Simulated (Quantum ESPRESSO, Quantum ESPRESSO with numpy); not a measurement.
# Carriers in Al5Ga3N8 (alloy, x = 0.375, one random ordering in a cell of 16 atoms, cell built by hand), part 2 of 2

Wanted: the gap, valleys, effective masses and constant-relaxation-time transport of Al5Ga3N8 (alloy, x = 0.375, one random ordering in a cell of 16 atoms, cell built by hand).

Quantum ESPRESSO 7.5; DFT PBEsol, scalar-relativistic, plane waves, GBRV ultrasoft pseudopotentials.

So far. Step 6 (Bands along a path): The path shows a direct gap of 3.04 eV (valence top at Γ, conduction bottom at Γ). Step 7 (Effective masses): The refined gap is 3.038 eV, within a few meV of the value on the ground-state mesh.

The structure was built from a prototype and need not be the compound's stable phase.

## 8. Boltzmann transport at constant relaxation time

Boltzmann transport with one relaxation time: doping only moves the chemical potential, and τ drops out of the Seebeck and Hall coefficients.

This step: DFT PBEsol, scalar-relativistic, plane waves, GBRV ultrasoft pseudopotentials (Quantum ESPRESSO with numpy post-processing).

Numbers from this step:

| Item | Value |
| --- | --- |
| hole density-of-states mass at 300 K | 3.14 m_e, all valleys |
| electron density-of-states mass at 300 K | 0.278 m_e, all valleys; rough where light |
| gap used | 3.038 eV |

Rigid bands, constant relaxation time; rows that the mesh does not resolve are left out; y agrees with x. Transport, by row, the first 40 of 48 rows:

```
T (K)  doping (cm^-3, + holes)  mu - E_VBM (eV)  S x (uV/K)  S z (uV/K)  sigma/tau x (1/(Ω m s))  sigma/tau z (1/(Ω m s))  kappa_e/tau x (W/(m K s))  kappa_e/tau z (W/(m K s))  S² sigma/tau x (W/(m K² s))  S² sigma/tau z (W/(m K² s))  R_H, B along z (cm³/C)  Lorenz number (1e-8 V²/K²)  conductivity mass (m_e)  minority/majority carriers  mean S with tau ~ 1/DOS (uV/K)
  300                 -1.00e21            3.558       -28.6       -29.1                  6.64e19                  6.62e19                    4.80e14                    4.78e14                      5.43e10                      5.62e10                -0.00613                        2.41                    0.425                    2.40e-61                           -14.8
  300                 -3.00e20             3.35       -53.5       -57.2                  2.18e19                  2.09e19                    1.57e14                    1.49e14                      6.22e10                      6.83e10                 -0.0207                         2.4                    0.394                    2.40e-57                           -22.9
  300                 -1.00e20            3.238       -77.4         -91                  8.05e18                  6.80e18                    6.07e13                    5.14e13                      4.83e10                      5.63e10                  -0.063                        2.51                    0.369                    5.60e-55                           -13.3
  300                 -3.00e19            3.146      -100.3      -111.4                  2.79e18                  2.02e18                    2.09e13                    1.65e13                      2.81e10                      2.51e10                   -0.21                        2.56                    0.334                    6.50e-53                             -39
  300                 -1.00e19            3.085      -155.2        -161                  1.01e18                  7.02e17                    6.66e12                    5.03e12                      2.43e10                      1.82e10                  -0.628                        2.25                    0.311                    2.10e-51                           -99.5
  300                 -3.00e18            3.039        -242      -246.2                  3.15e17                  2.17e17                    1.93e12                    1.43e12                      1.84e10                      1.32e10                   -2.09                        2.08                    0.299                    4.10e-50                          -182.8
  300                 -1.00e18            3.006      -331.3      -335.1                  1.06e17                  7.31e16                    6.33e11                    4.67e11                      1.17e10                       8.21e9                   -6.27                        2.02                    0.296                    4.40e-49                          -270.1
  300                 -1.00e17            2.945      -527.3      -530.8                  1.07e16                  7.35e15                    6.28e10                    4.62e10                       2.97e9                       2.07e9                   -62.7                        1.99                    0.294                    4.80e-47                            -465
  300                  1.00e17           0.1873       862.1       867.1                  2.32e15                  1.87e15                    1.42e10                    1.26e10                       1.72e9                       1.40e9                    35.9                         2.1                      1.3                    4.80e-47                             791
  300                  1.00e18           0.1277       663.8       668.7                  2.32e16                  1.87e16                    1.42e11                    1.26e11                      1.02e10                       8.34e9                    3.59                         2.1                      1.3                    4.80e-49                           592.7
  300                  3.00e18           0.0992       569.2       574.2                  6.95e16                  5.60e16                    4.25e11                    3.77e11                      2.25e10                      1.85e10                    1.19                         2.1                      1.3                    5.30e-50                           498.2
  300                  1.00e19           0.0677         466       471.1                  2.32e17                  1.86e17                    1.42e12                    1.26e12                      5.03e10                      4.14e10                   0.357                         2.1                      1.3                    4.70e-51                           395.2
  300                  3.00e19           0.0382       372.7         378                  6.95e17                  5.59e17                    4.27e12                    3.79e12                      9.65e10                      7.99e10                   0.117                        2.11                      1.3                    5.00e-52                           302.5
  300                  1.00e20           0.0035       273.6         280                  2.31e18                  1.86e18                    1.43e13                    1.27e13                      1.73e11                      1.46e11                  0.0338                        2.13                     1.31                    3.90e-53                           205.2
  300                  3.00e20          -0.0341       191.1       200.3                  6.83e18                  5.53e18                    4.30e13                    3.82e13                      2.49e11                      2.22e11                  0.0107                        2.16                     1.32                    3.10e-54                             128
  300                  1.00e21          -0.0913       116.4       128.6                  2.18e19                  1.87e19                    1.40e14                    1.23e14                      2.95e11                      3.10e11                 0.00312                        2.15                     1.36                    1.00e-55                            76.8
  600                 -1.00e21            3.551       -56.3       -57.4                  6.60e19                  6.58e19                    9.21e14                    9.17e14                      2.09e11                      2.17e11                -0.00614                        2.33                    0.428                    7.30e-31                           -29.5
  600                 -3.00e20            3.336      -100.4      -106.5                  2.15e19                  2.06e19                    3.02e14                    2.83e14                      2.17e11                      2.34e11                 -0.0208                        2.32                    0.398                    1.60e-28                           -43.4
  600                 -1.00e20            3.212      -144.2      -160.2                  7.83e18                  6.84e18                    1.17e14                    1.02e14                      1.63e11                      1.76e11                 -0.0632                        2.49                    0.376                    5.30e-27                           -48.6
  600                 -3.00e19            3.109      -201.1      -221.7                  2.58e18                  2.04e18                    4.01e13                    3.41e13                      1.04e11                      1.01e11                  -0.212                        2.65                    0.352                    1.30e-25                            -100
  600                 -1.00e19            3.035      -273.7      -293.8                  9.00e17                  6.88e17                    1.38e13                    1.17e13                      6.74e10                      5.94e10                  -0.637                        2.63                     0.34                    1.60e-24                          -176.5
  600                 -3.00e18            2.965      -368.3      -387.8                  2.76e17                  2.08e17                    4.15e12                    3.54e12                      3.74e10                      3.12e10                   -2.12                         2.6                    0.334                    2.10e-23                          -272.8
  600                 -1.00e18            2.906      -460.3      -479.5                  9.25e16                  6.94e16                    1.39e12                    1.18e12                      1.96e10                      1.60e10                   -6.37                        2.59                    0.332                    1.90e-22                          -365.2
  600                 -1.00e17            2.786      -657.4      -676.5                  9.28e15                  6.95e15                    1.39e11                    1.18e11                       4.01e9                       3.18e9                   -63.7                        2.58                    0.331                    2.00e-20                          -562.6
  600                  1.00e17           0.4402       962.9       973.1                  2.16e15                  1.87e15                    2.24e10                    1.99e10                       2.00e9                       1.77e9                    32.5                        1.75                     1.37                    2.00e-20                           900.6
  600                  1.00e18           0.3211       764.5       774.7                  2.16e16                  1.87e16                    2.24e11                    1.99e11                      1.26e10                      1.12e10                    3.25                        1.75                     1.37                    2.00e-22                           702.2
  600                  3.00e18           0.2642       669.8       680.1                  6.48e16                  5.61e16                    6.73e11                    5.98e11                      2.90e10                      2.59e10                    1.08                        1.75                     1.37                    2.20e-23                           607.7
  600                  1.00e19           0.2018       566.2       576.4                  2.16e17                  1.87e17                    2.24e12                    1.99e12                      6.92e10                      6.21e10                   0.325                        1.75                     1.37                    2.00e-24                           504.2
  600                  3.00e19           0.1444       471.9       482.1                  6.47e17                  5.61e17                    6.72e12                    5.97e12                      1.44e11                      1.30e11                   0.108                        1.74                     1.37                    2.20e-25                           410.3
  600                  1.00e20           0.0801       369.4       379.5                  2.15e18                  1.87e18                    2.23e13                    1.98e13                      2.93e11                      2.69e11                  0.0323                        1.74                     1.37                    1.90e-26                           309.2
  600                  3.00e20           0.0178       277.9       287.9                  6.40e18                  5.61e18                    6.65e13                    5.89e13                      4.94e11                      4.65e11                  0.0107                        1.74                     1.38                    1.90e-27                           221.8
  600                  1.00e21          -0.0627       183.2       191.4                  2.08e19                  1.88e19                    2.17e14                    1.92e14                      6.98e11                      6.88e11                 0.00318                        1.73                      1.4                    1.20e-28                           138.4
  900                 -1.00e21             3.54         -82       -83.7                  6.52e19                  6.51e19                    1.32e15                    1.31e15                      4.38e11                      4.56e11                -0.00615                        2.24                    0.432                    1.50e-20                           -43.5
  900                 -3.00e20            3.312      -139.8      -146.7                  2.12e19                  2.04e19                    4.31e14                    4.04e14                      4.14e11                      4.38e11                 -0.0208                        2.24                    0.404                    9.70e-19                           -65.2
  900                 -1.00e20            3.172        -200      -214.6                  7.55e18                  6.82e18                    1.63e14                    1.45e14                      3.02e11                      3.14e11                 -0.0632                        2.38                    0.386                    1.80e-17                           -92.6
  900                 -3.00e19            3.051      -277.9      -297.5                  2.39e18                  2.05e18                    5.38e13                    4.68e13                      1.85e11                      1.81e11                  -0.212                        2.51                    0.372                    2.80e-16                          -160.7
  900                 -1.00e19            2.955      -361.7      -382.7                  8.16e17                  6.84e17                    1.86e13                    1.61e13                      1.07e11                      1.00e11                  -0.639                        2.56                    0.365                    2.90e-15                          -243.5
  900                 -3.00e18            2.858        -461      -482.6                  2.47e17                  2.05e17                    5.66e12                    4.90e12                      5.26e10                      4.78e10                   -2.13                        2.57                    0.362                    3.40e-14                          -342.8
  900                 -1.00e18            2.772      -554.4      -576.1                  8.27e16                  6.85e16                    1.89e12                    1.64e12                      2.54e10                      2.27e10                    -6.4                        2.58                    0.361                    3.10e-13                          -436.1
  900                 -1.00e17            2.592      -752.2      -773.9                  8.28e15                  6.85e15                    1.90e11                    1.64e11                       4.68e9                       4.10e9                     -64                        2.58                    0.361                    3.10e-11                            -634
```

Mean of the diagonal. Table of Seebeck coefficient by p-type doping:

```
p-type doping (cm^-3)  300 K (μV/K)  600 K (μV/K)  900 K (μV/K)
               1.0e17           864           966          1013
               1.0e18           665           768           815
               3.0e18           571           673           720
               1.0e19           468           570           616
               3.0e19           374           475           522
               1.0e20           276           373           419
               3.0e20           194           281           325
               1.0e21           120           186           224
```

The density of states has structure finer than the step of the table below, so its rows give means over 0.25 eV, whole bins alone (the curve runs from -1.5 to 4.5 eV). Peaks (eV: height): -0.980: 12.7, -0.620: 12.5.

The density of states by energy, zero at the valence-band maximum; means over each step:

energy (eV), density of states (states/eV/cell) and a bar:
```
    -1.25       11.5 ############################
    -1.00       12.2 ##############################
    -0.75       11.0 ###########################
    -0.50        8.3 ####################
    -0.25        5.8 ##############
     0.00        1.1 ###
     0.25        0.0 
     0.50        0.0 
     0.75        0.0 
     1.00        0.0 
     1.25        0.0 
     1.50        0.0 
     1.75        0.0 
     2.00        0.0 
     2.25        0.0 
     2.50        0.0 
     2.75        0.0 
     3.00        0.0 
     3.25        0.2 #
     3.50        0.7 ##
     3.75        1.0 ##
     4.00        1.4 ###
     4.25        1.8 ####
```

Settings: bands on 10×10×10 points, 657 star functions (5 a point), sums on 60×60×72; no shift of the gap.

The thermal density-of-states mass of electrons, 0.28 mₑ, agrees with 0.28 mₑ from the curvature and the valley count.

## 9. Summary of results

| Item | Value |
| --- | --- |
| gap | 3.038 eV, direct |
| valence-band maximum | Γ |
| conduction-band minimum | Γ |
| electron masses (mₑ) | 0.251, 0.251, 0.359 |
| hole masses along [100], from the top branch down (mₑ) | 12.1, 0.216 |
| hole masses along [001], from the top branch down (mₑ) | 1.21, 1.21 |
| Seebeck coefficient at 300 K, n-type 1e19 cm⁻³ (x, y, z) | -155, -155, -161 µV/K |
| Seebeck coefficient at 300 K, p-type 1e19 cm⁻³ (x, y, z) | 466, 466, 471 µV/K |

What this shows: Al5Ga3N8 (alloy, x = 0.375, one random ordering in a cell of 16 atoms, cell built by hand) has a direct gap of 3.04 eV at this level, from Γ to Γ, with conductivity masses of 0.28 mₑ (from the curvature) for electrons and 1.3 mₑ (thermal average) for holes. The valence top is 2-fold degenerate, so holes have several branches whose masses depend on direction. At 1e20 cm⁻³ and 300 K the power factor over τ is larger for holes, by a factor of 3.2; equal relaxation times are assumed, which favours heavy bands. Between 1e17 and 1e18 cm⁻³ the Seebeck coefficient of holes falls by 198 µV/K, the (k/e) ln 10 = 198 µV/K a decade of a non-degenerate gas. Semilocal functionals usually give gaps that are too small, and light masses that are too light along with them. Spin–orbit coupling is left out, which can shift and split bands of the heavier elements. One small ordered cell stands for the alloy; a random alloy has other splittings and another bowing.

Wall times in the study that this comes from, which may hold more runs than are used here (Quantum ESPRESSO's pw.x, PBEsol, Al5Ga3N8, 16 atoms, cutoff 45 Ry), all on 4 MPI ranks of Arm Neoverse V2, shared host:

| run | k-mesh | dense mesh | runs | wall time |
| --- | --- | --- | --- | --- |
| SCF | 4×4×4 | – | 2 | 69 to 74 s each |
| cell relaxation | 4×4×4 | – | 1 | 7.1 min |
| states at fixed density | 10×10×10 | 10×10×10 | 1 | 5.9 min |
| bands at fixed density | – | – | 2 | 4 to 4.3 min each |

Each time is that of one step. Some steps read the files of earlier runs, which need not all be listed here.

[Launcher and loader lines and one remark on files are left out of these logs.]

[Logs are printed without paths, hosts, clocks, repeated set-up lines and the standing remarks that a program may print on its own settings, such as how far it seeks lower states.]

[Hosts, paths, dates, database ids (printed as entryN), source tags and the programs' standing remarks are cut or masked in the printed files.]
